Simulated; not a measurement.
# Slab bands of 2 layers of Ag on Au(111)

Aim: the slab bands of 2 layers of Ag on Au(111), with their weight on the outer layers.

Calculated with an electronic-structure code; plane-wave DFT, PBE, built-in PAW, in the first sound run; inputs show where later runs differ.

### 1. Set-up

The cell holds 10 atoms: 8 Au and 2 Ag. Its edges and angles: a = 2.885 Å, b = 2.885 Å, c = 39.200 Å, α = 90.0°, β = 90.0°, γ = 60.0°. Vacuum lies along c.

### 2. Relaxation

The structure is relaxed first, because levels and dipoles at a surface follow the positions of the outer atoms.

Contents of input.yaml:

```yaml
crystal:
  lattice:
    - [2.8849956672, 0.0, 0.0]
    - [1.4424978336, 2.4984795376, 0.0]
    - [0.0, 0.0, 39.2003018846]
  atoms:
    - { symbol: Au, position: [0.0, 0.0, 0.2295900686] }
    - { symbol: Au, position: [0.3333333333, 0.3333333333, 0.2896811645] }
    - { symbol: Au, position: [0.6666666667, 0.6666666667, 0.3497722603] }
    - { symbol: Au, position: [0.0, 0.0, 0.4098633562] }
    - { symbol: Au, position: [0.3333333333, 0.3333333333, 0.4699544521] }
    - { symbol: Au, position: [0.6666666667, 0.6666666667, 0.5300455479] }
    - { symbol: Au, position: [0.0, 0.0, 0.5901366438] }
    - { symbol: Au, position: [0.3333333333, 0.3333333333, 0.6502277397] }
    - { symbol: Ag, position: [0.6666666667, 0.6666666667, 0.7103188355] }
    - { symbol: Ag, position: [0.0, 0.0, 0.7704099314] }
kpoints:
  mp_grid: { grid: [18, 18, 1] }
hamiltonian:
  xc: pbe
scf:
  occupations: { method: fermi_dirac, width: 0.1 }
  convergence: { dr2_threshold: 1.0e-08 }
efield:
  axis: 3
  dipole_correction: true
  ramp_position: 0.97
  ramp_width: 0.06
relax:
  f_tol: 0.01
  max_steps: 60
  constraints: [{ sites: [2, 3, 4, 5] }]
output:
  write_potential: true
  write_density: true
  volumetric_format: npy
```

Command:

```sh
$ dft run input.yaml --threads 8 --pin off --max-ram 12288MiB --backend cpu --events-out ev --progress --plain --runs-dir out
```

Numbers of over 12 decimals in the logs are rounded to 6 here.

Log:

```text
Engine: dft, aarch64-unknown-linux-gnu
Pseudopotentials: kind: paw
Pseudopotential: Au, paw, valence charge 19, recommended cutoff 420 eV (normal), Au.paw
Pseudopotential: Ag, paw, valence charge 19, recommended cutoff 420 eV (normal), Ag.paw
Functional definition: PBE
  parameter kappa = 0.804
  parameter beta = 0.066725
  exchange = pbe_x(kappa = kappa, mu = beta*pi^2/3)
  correlation = pbe_c(beta = beta)
Crystal: 10 atoms, lattice volume = 282.560 Å³
Basis set: ecut = 420 eV, 5519 PW (Γ), exchange–correlation on 40×40×540 points (8 copies of the dense FFT grid, shifted against one another)
Bands: 114, of which v1, the nominal top of the filled ones, is band 95 counted from 1 (94 counted from 0)
Symmetry: 6 space group operations
Space group: P3m1 (ITA 156), of the structure as read, at distance tolerance 6.6e-5 Å
k-points: 37 of 324 (time reversal used)
Non-local potential: Au, projectors of the file, l = 0: 3, l = 1: 2, l = 2: 2, l = 3: 1
Non-local potential: Ag, projectors of the file, l = 0: 3, l = 1: 2, l = 2: 2, l = 3: 1
PAW form: soft (Blöchl's): semilocal exchange-correlation on the pseudo side does not see the compensation charge
PAW one-centre angular grid: Au, 590 points (default); XC on 64 Gauss nodes
PAW one-centre angular grid: Ag, 590 points (default); XC on 64 Gauss nodes
Initial density: superposition of atomic densities (neutral atoms: chi_scale 0, normalization atom), corrected by the library's trained network
Initial wavefunctions: pseudopotential atomic-orbital guess
Functional: x = pbe(κ = 0.804, μ = 0.219515), c = pbe(β = 0.066725)
SCF iter   1: F=—  HF=-120374.996362 eV  |F-HF|=—  |Δ(HF+E_count)|=         —  Δρ=3.11e-3  dr2=1.76e0  ethr=1.77e-3  p=0.013 e·Å  D=8.52e-3 V/Å  ΔV_dip=-0.33 eV  dr2_dipole=4.97e-2  V_vac-E_F(+/−)=4.20/4.53 eV  ⟨swp⟩=6.3  Hψ=16291  notcnv=0  defer=193
efield: sawtooth ramp at fractional position 0.9700 (set: `efield.ramp_position`, or a place that a band, a saddle search or an elastic batch's reference lends), width 0.0600; the density the first Hamiltonian is built on has a dipole p = 0.013 e·Å; the dipole correction subtracts the counter field D = 8.52e-3 V/Å, which shifts the + side's vacuum level by -0.33 eV against the − side's; the planar-averaged density in the ramp window peaks in size at 7.2e-6 e/Å³
preconditioner: auto → LDOS  [metal: Δε(μ)=0.060 eV  Ē_g=9.802 eV  σ=0.100 eV  W_gap=0.15  n_scr=60 (ndim 8)  ℏωp=23.2 eV  f_vac=0.381  D(μ)=2.84/eV (n_scr^D=16)  β→1.0]
SCF iter   2: F=—  HF=-120374.971921 eV  |F-HF|=—  |Δ(HF+E_count)|=   2.44e-2  Δρ=1.32e-3  dr2=3.52e-2  ethr=9.28e-4  p=0.030 e·Å  D=1.91e-2 V/Å  ΔV_dip=-0.75 eV  dr2_dipole=8.67e-5  V_vac-E_F(+/−)=4.44/5.19 eV  ⟨swp⟩=1.8  Hψ=5006  notcnv=0  defer=218
SCF iter   3: F=—  HF=-120374.971842 eV  |F-HF|=—  |Δ(HF+E_count)|=   7.86e-5  Δρ=7.97e-4  dr2=5.63e-3  ethr=1.85e-5  p=0.025 e·Å  D=1.60e-2 V/Å  ΔV_dip=-0.63 eV  dr2_dipole=2.60e-5  V_vac-E_F(+/−)=4.45/5.07 eV  ⟨swp⟩=2.1  Hψ=6457  notcnv=0  defer=218
SCF iter   4: F=—  HF=-120374.970974 eV  |F-HF|=—  |Δ(HF+E_count)|=   8.69e-4  Δρ=2.64e-4  dr2=4.00e-4  ethr=2.96e-6  p=0.027 e·Å  D=1.73e-2 V/Å  ΔV_dip=-0.68 eV  dr2_dipole=3.45e-7  V_vac-E_F(+/−)=4.45/5.13 eV  ⟨swp⟩=2.7  Hψ=6665  notcnv=0  defer=218
SCF iter   5: F=—  HF=-120374.970882 eV  |F-HF|=—  |Δ(HF+E_count)|=   9.14e-5  Δρ=4.44e-5  dr2=8.49e-6  ethr=2.10e-7  p=0.027 e·Å  D=1.72e-2 V/Å  ΔV_dip=-0.68 eV  dr2_dipole=5.26e-7  V_vac-E_F(+/−)=4.45/5.13 eV  ⟨swp⟩=3.0  Hψ=7508  notcnv=0  defer=218
SCF iter   6: F=—  HF=-120374.971062 eV  |F-HF|=—  |Δ(HF+E_count)|=   1.80e-4  Δρ=1.70e-5  dr2=2.12e-6  ethr=4.47e-9  p=0.027 e·Å  D=1.73e-2 V/Å  ΔV_dip=-0.68 eV  dr2_dipole=1.94e-7  V_vac-E_F(+/−)=4.45/5.13 eV  ⟨swp⟩=2.4  Hψ=7580  notcnv=0  defer=215
SCF iter   7: F=—  HF=-120374.971062 eV  |F-HF|=—  |Δ(HF+E_count)|=   1.78e-7  Δρ=4.90e-6  dr2=1.15e-7  ethr=1.11e-9  p=0.027 e·Å  D=1.73e-2 V/Å  ΔV_dip=-0.68 eV  dr2_dipole=2.06e-8  V_vac-E_F(+/−)=4.46/5.13 eV  ⟨swp⟩=2.2  Hψ=6148  notcnv=0  defer=215
SCF iter   8: F=—  HF=-120374.971062 eV  |F-HF|=—  |Δ(HF+E_count)|=   2.30e-8  Δρ=1.69e-6  dr2=1.63e-8  ethr=5.26e-12  p=0.027 e·Å  D=1.73e-2 V/Å  ΔV_dip=-0.68 eV  dr2_dipole=2.56e-9  V_vac-E_F(+/−)=4.46/5.14 eV  ⟨swp⟩=10.9  Hψ=30671  notcnv=0
SCF iter   9: F=-120374.971062 eV  HF=-120374.971062 eV  |F-HF|=6.93e-9  |Δ(HF+E_count)|=   1.18e-8  Δρ=6.16e-7  dr2=1.33e-9  ethr=5.26e-12  p=0.027 e·Å  D=1.73e-2 V/Å  ΔV_dip=-0.68 eV  dr2_dipole=1.85e-10  V_vac-E_F(+/−)=4.46/5.14 eV  ⟨swp⟩=9.5  Hψ=27217  notcnv=0
SCF 1 converged in 9 iterations: F = -120374.971062 eV  dr2 = 1.33e-9
  greatest PAW one-centre occupation: 1.000 electrons in one spin orbital (limit 2), on the Ag atom at site 8 (counted from 0), in its partial waves of l = 0
relax step   1: F+E_penalty+E_count = -120374.97106181 eV  Δ(F+E_penalty+E_count) = +0.000e0 eV  max|allowed force component| = 4.791e-1 eV/Å  Δτ_max = 0.0000 Å  (9 SCF iters, accepted)
Initial density: handed on by an earlier stage of this run
Initial wavefunctions: those handed on with the density
iter 1 solved again at ethr=7.12e-5 eV; its pass at ethr=3.10e-3 eV (dr2=1.35e-1 eV) is discarded
SCF iter   1: F=—  HF=-120375.070652 eV  |F-HF|=—  |Δ(HF+E_count)|=         —  Δρ=5.37e-3  dr2=1.21e-1  ethr=7.12e-5  p=0.027 e·Å  D=1.73e-2 V/Å  ΔV_dip=-0.68 eV  dr2_dipole=3.76e-2  V_vac-E_F(+/−)=4.48/5.16 eV  ⟨swp⟩=2.1  Hψ=16838  notcnv=0  defer=258
efield: sawtooth ramp at fractional position 0.9700 (set: `efield.ramp_position`, or a place that a band, a saddle search or an elastic batch's reference lends), width 0.0600; the density the first Hamiltonian is built on has a dipole p = 0.027 e·Å; the dipole correction subtracts the counter field D = 1.73e-2 V/Å, which shifts the + side's vacuum level by -0.68 eV against the − side's; the planar-averaged density in the ramp window peaks in size at 2.6e-5 e/Å³
preconditioner: auto → LDOS  [metal: Δε(μ)=0.023 eV  Ē_g=9.792 eV  σ=0.100 eV  W_gap=0.06  n_scr=60 (ndim 8)  ℏωp=23.2 eV  f_vac=0.374  D(μ)=2.86/eV (n_scr^D=16)  β→1.0]
SCF iter   2: F=—  HF=-120375.074780 eV  |F-HF|=—  |Δ(HF+E_count)|=   4.13e-3  Δρ=4.05e-3  dr2=1.58e-1  ethr=6.38e-5  p=0.025 e·Å  D=1.61e-2 V/Å  ΔV_dip=-0.63 eV  dr2_dipole=1.33e-3  V_vac-E_F(+/−)=4.41/5.04 eV  ⟨swp⟩=2.4  Hψ=6784  notcnv=0  defer=258
SCF iter   3: F=—  HF=-120375.048089 eV  |F-HF|=—  |Δ(HF+E_count)|=   2.67e-2  Δρ=8.63e-4  dr2=4.93e-3  ethr=6.38e-5  p=0.031 e·Å  D=1.96e-2 V/Å  ΔV_dip=-0.77 eV  dr2_dipole=2.02e-5  V_vac-E_F(+/−)=4.46/5.23 eV  ⟨swp⟩=2.1  Hψ=6701  notcnv=0  defer=258
[...]
SCF iter   7: F=—  HF=-120375.073273 eV  |F-HF|=—  |Δ(HF+E_count)|=   1.67e-4  Δρ=7.42e-6  dr2=1.79e-7  ethr=3.05e-9  p=0.029 e·Å  D=1.88e-2 V/Å  ΔV_dip=-0.74 eV  dr2_dipole=6.37e-8  V_vac-E_F(+/−)=4.49/5.23 eV  ⟨swp⟩=2.1  Hψ=7410  notcnv=0  defer=283
SCF iter   8: F=—  HF=-120375.073273 eV  |F-HF|=—  |Δ(HF+E_count)|=   2.45e-7  Δρ=2.91e-6  dr2=3.42e-8  ethr=9.43e-11  p=0.029 e·Å  D=1.88e-2 V/Å  ΔV_dip=-0.74 eV  dr2_dipole=2.22e-9  V_vac-E_F(+/−)=4.49/5.23 eV  ⟨swp⟩=3.0  Hψ=7321  notcnv=0  defer=283
SCF iter   9: F=-120375.073273 eV  HF=-120375.073273 eV  |F-HF|=3.32e-9  |Δ(HF+E_count)|=   2.35e-8  Δρ=8.01e-7  dr2=1.88e-9  ethr=5.26e-12  p=0.029 e·Å  D=1.88e-2 V/Å  ΔV_dip=-0.74 eV  dr2_dipole=7.48e-11  V_vac-E_F(+/−)=4.49/5.23 eV  ⟨swp⟩=10.0  Hψ=28261  notcnv=0
SCF 3 converged in 9 iterations: F = -120375.073273 eV  dr2 = 1.88e-9
relax step   3: F+E_penalty+E_count = -120375.07327314 eV  Δ(F+E_penalty+E_count) = -2.582e-2 eV  max|allowed force component| = 1.650e-1 eV/Å  Δτ_max = 0.1948 Å  (9 SCF iters, accepted)
[...]
relax step   4: F+E_penalty+E_count = -120375.07685238 eV  Δ(F+E_penalty+E_count) = -3.579e-3 eV  max|allowed force component| = 1.500e-2 eV/Å  Δτ_max = 0.0603 Å  (8 SCF iters, accepted)
SCF iter   1: F=—  HF=-120375.076729 eV  |F-HF|=—  |Δ(HF+E_count)|=         —  Δρ=1.29e-4  dr2=5.32e-5  ethr=5.66e-7  p=0.029 e·Å  D=1.89e-2 V/Å  ΔV_dip=-0.74 eV  dr2_dipole=6.21e-6  V_vac-E_F(+/−)=4.49/5.23 eV  ⟨swp⟩=3.7  Hψ=8198  notcnv=0  defer=275
efield: sawtooth ramp at fractional position 0.9700 (set: `efield.ramp_position`, or a place that a band, a saddle search or an elastic batch's reference lends), width 0.0600; the density the first Hamiltonian is built on has a dipole p = 0.029 e·Å; the dipole correction subtracts the counter field D = 1.89e-2 V/Å, which shifts the + side's vacuum level by -0.74 eV against the − side's; the planar-averaged density in the ramp window peaks in size at 9.7e-6 e/Å³
preconditioner: auto → LDOS  [metal: Δε(μ)=0.022 eV  Ē_g=9.710 eV  σ=0.100 eV  W_gap=0.05  n_scr=60 (ndim 8)  ℏωp=23.2 eV  f_vac=0.366  D(μ)=3.03/eV (n_scr^D=16)  β→1.0]
SCF iter   2: F=—  HF=-120375.076728 eV  |F-HF|=—  |Δ(HF+E_count)|=   1.29e-6  Δρ=1.07e-4  dr2=7.55e-5  ethr=2.80e-8  p=0.030 e·Å  D=1.89e-2 V/Å  ΔV_dip=-0.74 eV  dr2_dipole=6.22e-6  V_vac-E_F(+/−)=4.49/5.23 eV  ⟨swp⟩=3.0  Hψ=8406  notcnv=0  defer=275
SCF iter   3: F=—  HF=-120375.076704 eV  |F-HF|=—  |Δ(HF+E_count)|=   2.44e-5  Δρ=2.31e-5  dr2=2.71e-6  ethr=2.80e-8  p=0.030 e·Å  D=1.89e-2 V/Å  ΔV_dip=-0.74 eV  dr2_dipole=3.95e-7  V_vac-E_F(+/−)=4.49/5.23 eV  ⟨swp⟩=2.1  Hψ=6138  notcnv=0  defer=275
SCF iter   4: F=—  HF=-120375.076885 eV  |F-HF|=—  |Δ(HF+E_count)|=   1.81e-4  Δρ=1.87e-5  dr2=1.50e-6  ethr=1.43e-9  p=0.029 e·Å  D=1.89e-2 V/Å  ΔV_dip=-0.74 eV  dr2_dipole=5.70e-10  V_vac-E_F(+/−)=4.49/5.23 eV  ⟨swp⟩=2.7  Hψ=7754  notcnv=0  defer=275
SCF iter   5: F=—  HF=-120375.076885 eV  |F-HF|=—  |Δ(HF+E_count)|=   2.86e-7  Δρ=6.45e-6  dr2=1.77e-7  ethr=7.90e-10  p=0.029 e·Å  D=1.89e-2 V/Å  ΔV_dip=-0.74 eV  dr2_dipole=3.26e-10  V_vac-E_F(+/−)=4.49/5.23 eV  ⟨swp⟩=2.0  Hψ=6032  notcnv=0  defer=275
SCF iter   6: F=—  HF=-120375.076885 eV  |F-HF|=—  |Δ(HF+E_count)|=   2.72e-8  Δρ=1.46e-6  dr2=1.36e-8  ethr=9.31e-11  p=0.029 e·Å  D=1.89e-2 V/Å  ΔV_dip=-0.74 eV  dr2_dipole=2.74e-10  V_vac-E_F(+/−)=4.49/5.23 eV  ⟨swp⟩=2.0  Hψ=7122  notcnv=0  defer=275
SCF iter   7: F=-120375.076885 eV  HF=-120375.076885 eV  |F-HF|=2.33e-10  |Δ(HF+E_count)|=   2.11e-9  Δρ=4.31e-7  dr2=6.62e-10  ethr=5.26e-12  p=0.029 e·Å  D=1.89e-2 V/Å  ΔV_dip=-0.74 eV  dr2_dipole=3.94e-11  V_vac-E_F(+/−)=4.49/5.23 eV  ⟨swp⟩=9.6  Hψ=26660  notcnv=0
SCF 5 converged in 7 iterations: F = -120375.076885 eV  dr2 = 6.62e-10
relax step   5: F+E_penalty+E_count = -120375.07688455 eV  Δ(F+E_penalty+E_count) = -3.217e-5 eV  max|allowed force component| = 2.528e-3 eV/Å  Δτ_max = 0.0055 Å  (7 SCF iters, accepted)
NSCF: frozen V_eff on 37 k-points
the band table was solved once a step of the walk had ended and its energy, with any forces and stress, was formed, with the checks that follow a solve (20906 applications of the Hamiltonian). They found nothing against the state; the energy, forces and stress were not computed again (output.eigenvalues in the input reference)
WARN: The output density's exchange-correlation potential varies sharply where the density is thin. Do not read a vacuum level from v_tot or v_xc, or from such a field of the output density. On a cell that repeats whose density bears no net charge and no dipole along the vacuum's axis use v_es (v_loc + v_h of the components); under efield.dipole_correction with no amplitude use v_es + v_field, which holds any externa [...]
SCF converged after 7 iterations
Free energy (F): -120375.076885 eV
Harris-Foulkes:  -120375.076885 eV  (|F-HF|=2.33e-10)
Internal energy: -120374.976907 eV  (E = F + TS)
E sigma→0 (E₀):  -120375.026896 eV
Entropy (-TS):   -0.099978 eV (-9.998 meV/atom)
Fermi energy:    10.110658 eV
Dipole field:    D = 0.018878 V/Å  (p = 0.029478 e·Å, saw-weighted, corrected)
Work function:   Φ+ = 4.4933 eV   Φ− = 5.2333 eV
Levels:          The Fermi level and band energies are counted from a zero that moves with the ramp; work functions are not
--- Per-component energies (eV) ---
  E_band       = -3972.387392
  E_kinetic    = 5891.381850
  E_local      = -460624.950391  (includes V_loc(G=0)·N_el)
  E_nonlocal   = 754.783340
  E_hartree    = 228196.293238
  E_xc         = -2192.034619
  E_vxc        = -2669.153091  (∫ρ·V_xc dr)
  E_paw        = -85458.561643  (= ΣΔE_a)
  E_vpaw       = -3716.825493  (= ΣTr[D̂ρ^β])
  E_aug_tail   = 0.012269  (compensation charges beyond the density's cutoff)
  E_efield     = 0.000278  (sawtooth field / dipole correction)
  E_vefield    = -0.226981  (∫n·V_field dr)
  E_ewald      = 193058.098771
  E_smearing   = -0.099978  (= −TS)
  E_closure    = -0.000000  (closes the sum)
  Σ components = -120375.076885   (vs F -120375.076885, Δ=0.00e0)
--- Forces (eV/Å), atoms counted from 1 ---
  atom   1  Au     0.00000000     0.00000000     0.00072033
  atom   2  Au     0.00000000     0.00000000    -0.00105768
  atom   3  Au     0.00000000     0.00000000    -0.37934858
  atom   4  Au    -0.00000000     0.00000000    -0.01558867
  atom   5  Au    -0.00000000    -0.00000000     0.00176958
  atom   6  Au     0.00000000    -0.00000000     0.39220802
  atom   7  Au     0.00000000    -0.00000000     0.00228993
  atom   8  Au     0.00000000    -0.00000000     0.00185040
  atom   9  Ag    -0.00000000    -0.00000000    -0.00252823
  atom  10  Ag     0.00000000    -0.00000000    -0.00031630
  max |Σ_I F_I| component: 1.21e-6 eV/Å
--- Band table (eV; the first three rows and the last of 37) ---
  k-point 0: bands = [... 91 lower, 7.5061, 7.7514, 7.7514, 7.9638, 7.9638, 8.0969, 8.0969, 8.2189, ... 15 higher]
  k-point 1: bands = [... 91 lower, 7.5075, 7.6594, 7.7536, 7.8669, 7.9660, 8.1003, 8.1495, 8.7936, ... 15 higher]
  k-point 2: bands = [... 91 lower, 7.5098, 7.6331, 7.7582, 7.9707, 8.0636, 8.1100, 8.6589, 9.4125, ... 15 higher]
  k-point 36: bands = [... 91 lower, 12.7336, 12.7440, 12.9002, 13.0661, 13.1707, 13.2716, 13.5495, 14.0526, ... 15 higher]
--- Relaxed structure (5 steps of the walk, 5 accepted, 0 SCFs on fresh bases) ---
  F+E_penalty+E_count = -120375.07688455 eV   max|allowed force component| = 2.528e-3 eV/Å
  atoms:
    - { symbol: Au, position: [0, 0, 0.223217] }
    - { symbol: Au, position: [0.333333, 0.333333, 0.287108] }
    - { symbol: Au, position: [0.666667, 0.666667, 0.3497722603] }
    - { symbol: Au, position: [0.0, 0.0, 0.4098633562] }
    - { symbol: Au, position: [0.333333, 0.333333, 0.469954] }
    - { symbol: Au, position: [0.666667, 0.666667, 0.5300455479] }
    - { symbol: Au, position: [0, 0, 0.592947] }
    - { symbol: Au, position: [0.333333, 0.333333, 0.656156] }
    - { symbol: Ag, position: [0.666667, 0.666667, 0.717876] }
    - { symbol: Ag, position: [0, 0, 0.779244] }
```

The job ended after 90 s (8 threads of Arm Neoverse V2, shared host; peak memory 1.9 GiB).

Relaxation path:

| step | energy less that of the first step (eV) | largest force component (eV/Å) |
| --- | --- | --- |
| 1 | 0.0000 | 0.4791 |
| 2 | -0.0764 | 0.1683 |
| 3 | -0.1022 | 0.1650 |
| 4 | -0.1058 | 0.0150 |
| 5 | -0.1058 | 0.0025 |

The run keeps the 6 symmetry operations that it works with, so distortions that break them were not tested.

The atoms that moved most (Å):

| atom | dx | dy | dz | length |
| --- | --- | --- | --- | --- |
| Ag10 | 0.000 | 0.000 | 0.346 | 0.346 |
| Ag9 | 0.000 | 0.000 | 0.296 | 0.296 |
| Au1 | 0.000 | 0.000 | -0.250 | 0.250 |
| Au8 | 0.000 | 0.000 | 0.232 | 0.232 |
| Au7 | 0.000 | 0.000 | 0.110 | 0.110 |
| Au2 | 0.000 | 0.000 | -0.101 | 0.101 |

Numbers from this step:

```
energy at zero smearing        : -120375.0269 eV
work function, upper face      : 4.493 eV
work function, lower face      : 5.233 eV
dipole along the normal        : 0.02948 e·Å
step between the vacuum levels : -0.7400 eV
```

The relaxation took 5 steps and lowered the energy by 0.11 eV; the largest force on the free atoms ends at 0.0025 eV/Å.

The work function of the upper face is 4.49 eV.

[end of part 1 of 3]

[Logs are printed without paths, hosts, clocks, repeated set-up lines and the standing remarks that a program may print on its own settings, such as how far it seeks lower states.]

[Hosts, paths, dates, database ids (printed as entryN), source tags and the programs' standing remarks are cut or masked in the printed files.]

[Maps of the electrostatic potential energy from the program leave out the sawtooth potential of an applied field or a dipole correction, so their vacuum need not be flat; planar profiles and work functions include it.]
